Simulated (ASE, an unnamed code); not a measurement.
# How settings change the result for Pb(100)/Ir(100) interface (55 atoms)

One fixed geometry of Pb(100)/Ir(100) interface (55 atoms) is solved on a ladder of settings. A setting counts as converged where the r.m.s. difference of forces stays under 1 % of the r.m.s. force.

Program: the unnamed code. Level of theory: Kohn-Sham DFT, PBE, PAW (set soft_2), plane waves. Results are calculated unless marked as measured.

## Step 1: Starting point

The cell holds 55 atoms: 16 Pb and 39 Ir. Cell: a = 9.844 Å, b = 9.844 Å, c = 21.137 Å, α = 90.0°, β = 90.0°, γ = 90.0°. It derives from Pb and Ir. Fcc Pb(100), 2 repeat layers, 8 surface cells, strained -0.57 and -0.57 %; fcc Ir(100), 3 layers, 13 cells, +0.57 and +0.57 %; outer planes 2.83 Å apart, 12 Å of vacuum above; not relaxed, displaced by a Gaussian of 0.02 Å. Regions: Pb, 16 atoms (16 Pb); Ir, 39 atoms (39 Ir). Vacuum lies along c.

What the set-up can't give: The host structure and its lattice constant were typed by rule, without a check against the phase diagram. Beside vacuum, support functions can miss their usual error bounds without a warning. The electron count is odd and the run has no spin polarisation. No spin–orbit coupling is included, so levels derived from the heavy atoms are approximate.

## Step 2: Plane-wave single point

This run is the reference for what follows, at a cutoff of 420 eV.

Input file input.yaml:

```yaml
crystal:
  lattice:
    - [9.8438, 0.0, 0.0]
    - [0.0, 9.8438, 0.0]
    - [0.0, 0.0, 21.13748]
  atoms:
    - { symbol: Pb, position: [0.00015, 0.49856, 0.28459] }
    - { symbol: Pb, position: [0.25272, 0.5026, 0.4024] }
    - { symbol: Pb, position: [0.24957, 0.75208, 0.28317] }
    - { symbol: Pb, position: [0.50026, 0.75388, 0.40089] }
    - { symbol: Pb, position: [0.00014, 0.99572, 0.28457] }
    - { symbol: Pb, position: [0.25264, 0.99792, 0.40293] }
    - { symbol: Pb, position: [0.25023, 0.25399, 0.28407] }
    - { symbol: Pb, position: [0.5042, 0.24906, 0.40262] }
    - { symbol: Pb, position: [0.50254, 0.50244, 0.28422] }
    - { symbol: Pb, position: [0.74827, 0.49628, 0.39991] }
    - { symbol: Pb, position: [0.7494, 0.75099, 0.2835] }
    - { symbol: Pb, position: [0.99859, 0.75183, 0.40056] }
    - { symbol: Pb, position: [0.50219, 0.99785, 0.28345] }
    - { symbol: Pb, position: [0.74975, 0.99702, 0.40078] }
    - { symbol: Pb, position: [0.74902, 0.24654, 0.28397] }
    - { symbol: Pb, position: [0.00205, 0.25075, 0.40033] }
    - { symbol: Ir, position: [0.16301, 0.15977, 0.53453] }
    - { symbol: Ir, position: [0.97113, 0.1231, 0.62444] }
    - { symbol: Ir, position: [0.16502, 0.15703, 0.71663] }
    - { symbol: Ir, position: [0.01018, 0.92515, 0.53586] }
    - { symbol: Ir, position: [0.81867, 0.89592, 0.62503] }
    - { symbol: Ir, position: [0.00972, 0.92767, 0.71623] }
    - { symbol: Ir, position: [0.0847, 0.5468, 0.53559] }
    - { symbol: Ir, position: [0.89647, 0.50864, 0.62525] }
    - { symbol: Ir, position: [0.08529, 0.54849, 0.71684] }
    - { symbol: Ir, position: [0.93376, 0.3178, 0.53588] }
    - { symbol: Ir, position: [0.74021, 0.27652, 0.62492] }
    - { symbol: Ir, position: [0.93578, 0.31408, 0.71479] }
    - { symbol: Ir, position: [0.7817, 0.08526, 0.53489] }
    - { symbol: Ir, position: [0.58892, 0.04419, 0.62464] }
    - { symbol: Ir, position: [0.7787, 0.08359, 0.71528] }
    - { symbol: Ir, position: [0.62649, 0.8532, 0.53317] }
    - { symbol: Ir, position: [0.43102, 0.81631, 0.6258] }
    - { symbol: Ir, position: [0.6271, 0.85528, 0.718] }
    - { symbol: Ir, position: [0.85388, 0.70202, 0.53432] }
    - { symbol: Ir, position: [0.65963, 0.66096, 0.62599] }
    - { symbol: Ir, position: [0.85338, 0.70069, 0.71742] }
    - { symbol: Ir, position: [0.70299, 0.4691, 0.5358] }
    - { symbol: Ir, position: [0.51194, 0.42884, 0.62455] }
    - { symbol: Ir, position: [0.70008, 0.47298, 0.71663] }
    - { symbol: Ir, position: [0.55044, 0.23617, 0.53644] }
    - { symbol: Ir, position: [0.35304, 0.19726, 0.6265] }
    - { symbol: Ir, position: [0.55276, 0.23762, 0.71662] }
    - { symbol: Ir, position: [0.39593, 0.00752, 0.53616] }
    - { symbol: Ir, position: [0.20457, 0.96999, 0.6268] }
    - { symbol: Ir, position: [0.39596, 0.0038, 0.71524] }
    - { symbol: Ir, position: [0.23974, 0.77865, 0.53627] }
    - { symbol: Ir, position: [0.05074, 0.73915, 0.62578] }
    - { symbol: Ir, position: [0.24076, 0.77864, 0.71527] }
    - { symbol: Ir, position: [0.47145, 0.62261, 0.534] }
    - { symbol: Ir, position: [0.28147, 0.58752, 0.62699] }
    - { symbol: Ir, position: [0.47222, 0.62219, 0.71765] }
    - { symbol: Ir, position: [0.31633, 0.39256, 0.53498] }
    - { symbol: Ir, position: [0.13043, 0.35554, 0.62647] }
    - { symbol: Ir, position: [0.31771, 0.397, 0.71698] }
kpoints:
  mp_grid: { grid: [2, 2, 1] }
hamiltonian:
  xc: pbe
scf:
  occupations: { method: cold, width: 0.15 }
output:
  forces: true
  populations: intrinsic
  dos:
    method: { smearing: { sigma: 0.08 } }
    de: 0.1
    projected:
      site_lists:
        Ir: [16, 17, 18, 19, 20, 21, 22, 23, 24, 25, 26, 27, 28, 29, 30, 31, 32, 33, 34, 35, 36, 37, 38, 39, 40, 41, 42, 43, 44, 45, 46, 47, 48, 49, 50, 51, 52, 53, 54]
        Pb: [0, 1, 2, 3, 4, 5, 6, 7, 8, 9, 10, 11, 12, 13, 14, 15]
  eigenvalues: true
  write_density: true
  write_potential: true
  volumetric_format: npy
```

On the command line:

```bash
dft run input.yaml --threads 8 --pin off --max-ram 15872MiB --backend cpu --events-out ev --progress --plain --runs-dir out
```

Numbers of over 12 decimals in the logs are rounded to 6 here.

The program printed:

```text
Engine: dft, aarch64-unknown-linux-gnu
Pseudopotentials: kind: paw
Pseudopotential: Pb, paw, valence charge 14, recommended cutoff 420 eV (normal), Pb.paw
Pseudopotential: Ir, paw, valence charge 17, recommended cutoff 420 eV (normal), Ir.paw
Functional definition: PBE
  parameter kappa = 0.804
  parameter beta = 0.066725
  exchange = pbe_x(kappa = kappa, mu = beta*pi^2/3)
  correlation = pbe_c(beta = beta)
Crystal: 55 atoms, lattice volume = 2048.230 Å³
Basis set: ecut = 420 eV, 40003 PW (Γ), exchange–correlation on 144×144×288 points (8 copies of the dense FFT grid, shifted against one another)
Bands: 533, of which v1, the nominal top of the filled ones, is band 444 counted from 1 (443 counted from 0)
Symmetry: 1 space group operations
Space group: P1 (ITA 1), of the structure as read, at distance tolerance 1.3e-4 Å
k-points: 4
Non-local potential: Pb, projectors of the file, l = 0: 2, l = 1: 2, l = 2: 2, l = 3: 2
Non-local potential: Ir, projectors of the file, l = 0: 3, l = 1: 2, l = 2: 2, l = 3: 1
PAW form: soft (Blöchl's): semilocal exchange-correlation on the pseudo side does not see the compensation charge
PAW one-centre angular grid: Pb, 590 points (default); XC on 64 Gauss nodes
PAW one-centre angular grid: Ir, 590 points (default); XC on 64 Gauss nodes
Initial density: superposition of atomic densities (neutral atoms: chi_scale 0, normalization atom), corrected by the library's trained network
Initial wavefunctions: pseudopotential atomic-orbital guess
Functional: x = pbe(κ = 0.804, μ = 0.219515), c = pbe(β = 0.066725)
SCF iter   1: F=—  HF=-655951.168755 eV  |F-HF|=—  |Δ(HF+E_count)|=         —  Δρ=1.06e-2  dr2=2.59e1  ethr=1.77e-3  ⟨swp⟩=7.2  Hψ=8866  notcnv=0  defer=4
preconditioner: auto → LDOS  [metal: Δε(μ)=0.004 eV  Ē_g=9.441 eV  σ=0.150 eV  W_gap=0.02  n_scr=466 (ndim 8)  ℏωp=19.7 eV  f_vac=0.408  D(μ)=56.21/eV (n_scr^D=386)  β→1.0]
SCF iter   2: F=—  HF=-655950.669120 eV  |F-HF|=—  |Δ(HF+E_count)|=   5.00e-1  S|Δr|=    0.00e0  Δρ=6.18e-3  dr2=3.54e0  ethr=1.77e-3  ⟨swp⟩=1.0  Hψ=2452  notcnv=0  defer=125
SCF iter   3: F=—  HF=-655950.561524 eV  |F-HF|=—  |Δ(HF+E_count)|=   1.08e-1  S|Δr|=    0.00e0  Δρ=1.47e-3  dr2=2.21e-1  ethr=3.99e-4  ⟨swp⟩=2.0  Hψ=2334  notcnv=0  defer=125
SCF iter   4: F=—  HF=-655950.547720 eV  |F-HF|=—  |Δ(HF+E_count)|=   1.38e-2  S|Δr|=    0.00e0  Δρ=4.55e-4  dr2=8.53e-3  ethr=2.49e-5  ⟨swp⟩=2.0  Hψ=2759  notcnv=0  defer=125
SCF iter   5: F=—  HF=-655950.547497 eV  |F-HF|=—  |Δ(HF+E_count)|=   2.23e-4  S|Δr|=    0.00e0  Δρ=1.63e-4  dr2=2.46e-3  ethr=9.61e-7  ⟨swp⟩=2.5  Hψ=3070  notcnv=0  defer=125
SCF iter   6: F=—  HF=-655950.547500 eV  |F-HF|=—  |Δ(HF+E_count)|=   2.99e-6  S|Δr|=    0.00e0  Δρ=5.41e-5  dr2=1.88e-4  ethr=2.77e-7  ⟨swp⟩=2.0  Hψ=2692  notcnv=0  defer=125
SCF iter   7: F=—  HF=-655950.547544 eV  |F-HF|=—  |Δ(HF+E_count)|=   4.39e-5  S|Δr|=    0.00e0  Δρ=1.99e-5  dr2=1.63e-5  ethr=2.12e-8  ⟨swp⟩=2.0  Hψ=2862  notcnv=0  defer=125
SCF iter   8: F=—  HF=-655950.550361 eV  |F-HF|=—  |Δ(HF+E_count)|=   2.82e-3  S|Δr|=    0.00e0  Δρ=7.20e-6  dr2=2.72e-6  ethr=1.84e-9  ⟨swp⟩=2.2  Hψ=3314  notcnv=0  defer=42
SCF iter   9: F=—  HF=-655950.550361 eV  |F-HF|=—  |Δ(HF+E_count)|=   4.84e-7  S|Δr|=    0.00e0  Δρ=3.43e-6  dr2=6.56e-7  ethr=3.06e-10  ⟨swp⟩=2.0  Hψ=2980  notcnv=0  defer=42
SCF iter  10: F=—  HF=-655950.550361 eV  |F-HF|=—  |Δ(HF+E_count)|=   1.63e-8  S|Δr|=    0.00e0  Δρ=1.59e-6  dr2=1.44e-7  ethr=7.40e-11  ⟨swp⟩=2.0  Hψ=2342  notcnv=0  defer=42
SCF iter  11: F=-655950.550361 eV  HF=-655950.550361 eV  |F-HF|=8.85e-9  |Δ(HF+E_count)|=   2.65e-8  S|Δr|=    0.00e0  Δρ=3.96e-7  dr2=1.17e-8  ethr=1.13e-11  ⟨swp⟩=19.0  Hψ=18147  notcnv=0
SCF 1 converged in 11 iterations: F = -655950.550361 eV  dr2 = 1.17e-8
  greatest PAW one-centre occupation: 1.000 electrons in one spin orbital (limit 2), on the Ir atom at site 44 (counted from 0), in its partial waves of l = 0
WARN: The output density's exchange-correlation potential varies sharply where the density is thin. Do not read a vacuum level from v_tot or v_xc, or from such a field of the output density. On a cell that repeats whose density bears no net charge and no dipole along the vacuum's axis use v_es (v_loc + v_h of the components); [...]
SCF converged after 11 iterations
Stability not checked: this state was not tested for a lower state beside it, because cold or Methfessel-Paxton smearing, or corrected tetrahedra, fill the levels in a way that the test cannot read (fill_not_monotonic; see scf.lower_state_search)
Free energy (F): -655950.550361 eV
Harris-Foulkes:  -655950.550361 eV  (|F-HF|=8.85e-9)
Internal energy: -655950.454999 eV  (E = F + TS)
E sigma→0 (E₀):  -655950.518574 eV
Entropy (-TS):   -0.095362 eV (-1.734 meV/atom)
Fermi energy:    7.190108 eV
Step filling:    the computed levels leave a gap of 0.0009 eV = 0.0 smearing widths at the electron count; against every level under it full and every level over it empty, smearing changes F+E_penalty+E_count by -120.095 meV and its σ→0 estimate by -88.308 meV
--- Per-component energies (eV) ---
  E_band       = -16552.664123
  E_kinetic    = 28813.067760
  E_local      = -789531.029349  (includes V_loc(G=0)·N_el)
  E_nonlocal   = 8449.003947
  E_hartree    = 381926.915255
  E_xc         = -13914.375370
  E_vxc        = -13729.327971  (∫ρ·V_xc dr)
  E_paw        = -526206.675593  (= ΣΔE_a)
  E_vpaw       = -14408.162515  (= ΣTr[D̂ρ^β])
  E_aug_tail   = 0.002984  (compensation charges beyond the density's cutoff)
  E_ewald      = 254512.635367
  E_smearing   = -0.095362  (= −TS)
  E_closure    = -0.000000  (closes the sum)
  Σ components = -655950.550361   (vs F -655950.550361, Δ=0.00e0)
--- Forces (eV/Å), atoms counted from 1 ---
  atom   1  Pb    -0.04211374    -0.02866823     0.11987219
  atom   2  Pb     0.00028180     0.01928092     0.92352185
  atom   3  Pb     0.02206698    -0.06746156     0.12160116
  atom   4  Pb     0.03344957    -0.06031203     0.96172508
  atom   5  Pb    -0.00345757     0.14162561     0.10590650
  atom   6  Pb    -0.09940330     0.10645621     1.02180179
  atom   7  Pb     0.07806480    -0.02137239     0.17196341
  atom   8  Pb    -0.18806351     0.04771294     0.39163484
  atom   9  Pb     0.00332002    -0.09516016     0.11764427
  atom  10  Pb     0.12661759     0.08878168     0.58698506
  atom  11  Pb    -0.03171420    -0.05258989     0.08106536
  atom  12  Pb     0.04136742    -0.13230653     1.10881433
  atom  13  Pb     0.01642336     0.11072252     0.11562937
  atom  14  Pb    -0.01748103     0.00607366     0.76937934
[...]
atom  54  Ir    -0.50046256    -0.21005492    -0.08025983
  atom  55  Ir     0.14495751    -0.39043748    -0.83237985
  max |Σ_I F_I| component: 5.47e-5 eV/Å
--- Band table (eV) ---
  k-point 0: bands = ["-85.7729", "-85.7251", "-85.7184", "-85.7171", [... 517 levels ...], "11.9233", "11.9720", "12.0557", "12.0889", "12.1187", "12.1209", "12.1508", "12.1724", "12.1843", "12.5091", "12.5267", "12.5525"]
[...]
--- intrinsic populations: 55 sites ---
  site symbol       q [e]
     0     Pb     13.9976
     1     Pb     14.1090
     2     Pb     13.9632
[...]
54     Ir     17.0720
  spilling = -0.000000 (of n_electrons = 887.000000)
```

It took 2.5 min on 8 threads of Arm Neoverse V1, shared host; peak memory 10 GiB.

The program notes that it cut back its work space to fit the memory limit and the exchange-correlation potential is rough where the density is thin.

Numbers from this run:

- free energy: -655950.5504 eV
- free energy per atom: -11926.3736 eV/atom
- SCF cycles: 11
- r.m.s. force component: 0.3621 eV/Å
- longest force: 1.133 eV/Å
- Fermi energy: 7.19 eV
- levels partly filled by over 2 per cent: 41

The r.m.s. force component of 0.36 eV/Å sets the scale for the differences below.

## Step 3: Support functions low

With localised support functions most steps grow linearly with size, though the diagonalisation grows faster unless the density matrix is cut; this run measures error and cost at this size.

This step: Kohn-Sham DFT, PBE, PAW (set soft_2), localised support functions (low) (unnamed code).

input.yaml, the sections that differ from step 2:

```yaml
scf:
  occupations: { method: cold, width: 0.15 }
  eigensolver: { kind: { support_functions: { accuracy: low } } }
  mixing: { beta: 0.2 }
  max_iter: 150
output:
  forces: true
# crystal, kpoints, hamiltonian: as in step 2
```

The program printed:

```text
Warning: scf.eigensolver.kind.support_functions: disabling space-group detection — the functions' gradient is summed over unrotated k-points, so no spatial operation reduces the k-mesh or symmetrises the density; time reversal is kept, so that k and −k are solved as one point where they differ and the mesh holds both, and exact exchange and, on two spinor components, a DFT+U term hold to it where the run has them: [...]
settings of this run that can trade accuracy for cost: scf.eigensolver.kind.support_functions; scf.eigensolver.kind.support_functions.accuracy: low [...]
[...]
Crystal: 55 atoms, lattice volume = 2048.230 Å³
Basis set: ecut = 420 eV, 40003 PW (Γ), exchange–correlation on 144×144×288 points (8 copies of the dense FFT grid, shifted against one another)
Bands: 533, of which v1, the nominal top of the filled ones, is band 444 counted from 1 (443 counted from 0)
Symmetry: 1 space group operations
k-points: 4
[...]
SCF iter   1: F=—  HF=-655918.865866 eV  |F-HF|=—  |Δ(HF+E_count)|=         —  Δρ=4.20e-2  dr2=1.06e3  ethr=1.00e-1
[...]
SCF iter  13: F=—  HF=-655950.594040 eV  |F-HF|=—  |Δ(HF+E_count)|=   4.67e-3  S|Δr|=    0.00e0  Δρ=2.32e-5  dr2=2.06e-5  ethr=2.72e-9  κ⁻¹=1.7e-6(r=7)
SCF iter  14: F=-655950.597952 eV  HF=-655950.597954 eV  |F-HF|=2.63e-6  |Δ(HF+E_count)|=   3.91e-3  S|Δr|=    0.00e0  Δρ=1.13e-5  dr2=4.78e-6  ethr=2.32e-9
SCF 1 converged in 14 iterations: F = -655950.667934 eV  dr2 = 4.78e-6
[...]
SCF converged after 14 iterations
[...]
Free energy (F): -655950.667934 eV
[...]
Internal energy: -655950.573297 eV  (E = F + TS)
E sigma→0 (E₀):  -655950.636388 eV
Entropy (-TS):   -0.094638 eV (-1.721 meV/atom)
Fermi energy:    7.191193 eV
[...]
Σ components = -655950.667934   (vs F -655950.667934, Δ=0.00e0)
--- Forces (eV/Å), atoms counted from 1 ---
  atom   1  Pb    -0.04233664    -0.02863223     0.11873084
  atom   2  Pb     0.00064144     0.01967528     0.92347614
  atom   3  Pb     0.02201389    -0.06790059     0.12046972
  atom   4  Pb     0.03423395    -0.06064923     0.96116782
[...]
atom  55  Ir     0.14455320    -0.38836051    -0.83401780
  max |Σ_I F_I| component: 3.73e-2 eV/Å
--- Band table (eV) ---
[...]
guard bands above this table: 71 of the run's 533 bands (output.publish_guard_bands: true publishes all)
[...]
```

It took 95 s on 8 threads; peak memory 4 GiB.

The program notes that the band table was not solved further than the SCF left it and it switched symmetry off.

Keys that differ from the reference: support_functions.accuracy = "low", scf.max_iter = 150 and scf.mixing.beta = 0.2.

Forces differ from the reference by 1.7 meV/Å r.m.s., 0.48 % of their size, within a tolerance of 1 %; the energy by -2.1 meV/atom.

## Step 4: Support functions high

The cell is solved in localised support functions.

This step: Kohn-Sham DFT, PBE, PAW (set soft_2), localised support functions (high) (unnamed code).

input.yaml, the sections that differ from step 3:

```yaml
scf:
  occupations: { method: cold, width: 0.15 }
  eigensolver: { kind: { support_functions: { accuracy: high } } }
  mixing: { beta: 0.2 }
  max_iter: 150
# crystal, kpoints, hamiltonian, output: as in step 3
```

The program printed:

```text
[...]
Crystal: 55 atoms, lattice volume = 2048.230 Å³
Basis set: ecut = 420 eV, 40003 PW (Γ), exchange–correlation on 150×150×360 points (8 copies of the dense FFT grid, shifted against one another)
Bands: 533, of which v1, the nominal top of the filled ones, is band 444 counted from 1 (443 counted from 0)
Symmetry: 1 space group operations
k-points: 4
[...]
SCF iter   1: F=—  HF=-655918.015312 eV  |F-HF|=—  |Δ(HF+E_count)|=         —  Δρ=4.40e-2  dr2=1.20e3  ethr=1.00e-1
[...]
SCF iter  23: F=—  HF=-655950.670713 eV  |F-HF|=—  |Δ(HF+E_count)|=   3.50e-4  S|Δr|=    0.00e0  Δρ=7.74e-7  dr2=2.27e-8  ethr=1.00e-12  κ⁻¹=2.5e-5(r=7)
SCF iter  24: F=-655950.670836 eV  HF=-655950.670836 eV  |F-HF|=3.14e-8  |Δ(HF+E_count)|=   1.23e-4  S|Δr|=    0.00e0  Δρ=5.45e-7  dr2=2.54e-8  ethr=1.00e-12
SCF 1 converged in 24 iterations: F = -655950.676681 eV  dr2 = 2.54e-8
[...]
SCF converged after 24 iterations
[...]
Free energy (F): -655950.676681 eV
[...]
Internal energy: -655950.581566 eV  (E = F + TS)
E sigma→0 (E₀):  -655950.644976 eV
Entropy (-TS):   -0.095115 eV (-1.729 meV/atom)
Fermi energy:    7.189999 eV
[...]
Σ components = -655950.676681   (vs F -655950.676681, Δ=0.00e0)
--- Forces (eV/Å), atoms counted from 1 ---
  atom   1  Pb    -0.04217555    -0.02869189     0.11970879
  atom   2  Pb     0.00022996     0.01928830     0.92370339
  atom   3  Pb     0.02209789    -0.06744778     0.12138516
  atom   4  Pb     0.03342236    -0.06022617     0.96201780
[...]
atom  55  Ir     0.14470211    -0.38935046    -0.83461839
  max |Σ_I F_I| component: 2.67e-3 eV/Å
--- Band table (eV) ---
[...]
```

The job ended after 11 min (8 threads; peak memory 8.7 GiB).

The program notes that the correction for the support functions is uncertain.

Keys that differ from the reference: support_functions.accuracy = "high", scf.max_iter = 150 and scf.mixing.beta = 0.2.

Forces differ from the reference by 1.0 meV/Å r.m.s., 0.29 % of their size, well within a tolerance of 1 %; the energy by -2.3 meV/atom. It took 11 min and 24 cycles; the reference's time can't be set against it, since the two runs asked for unlike analyses.

(Part 1 of 2 ends here.)

[Logs are printed without paths, hosts, clocks, repeated set-up lines and the standing remarks that a program may print on its own settings, such as how far it seeks lower states.]

[Hosts, paths, dates, database ids (printed as entryN), source tags and the programs' standing remarks are cut or masked in the printed files.]
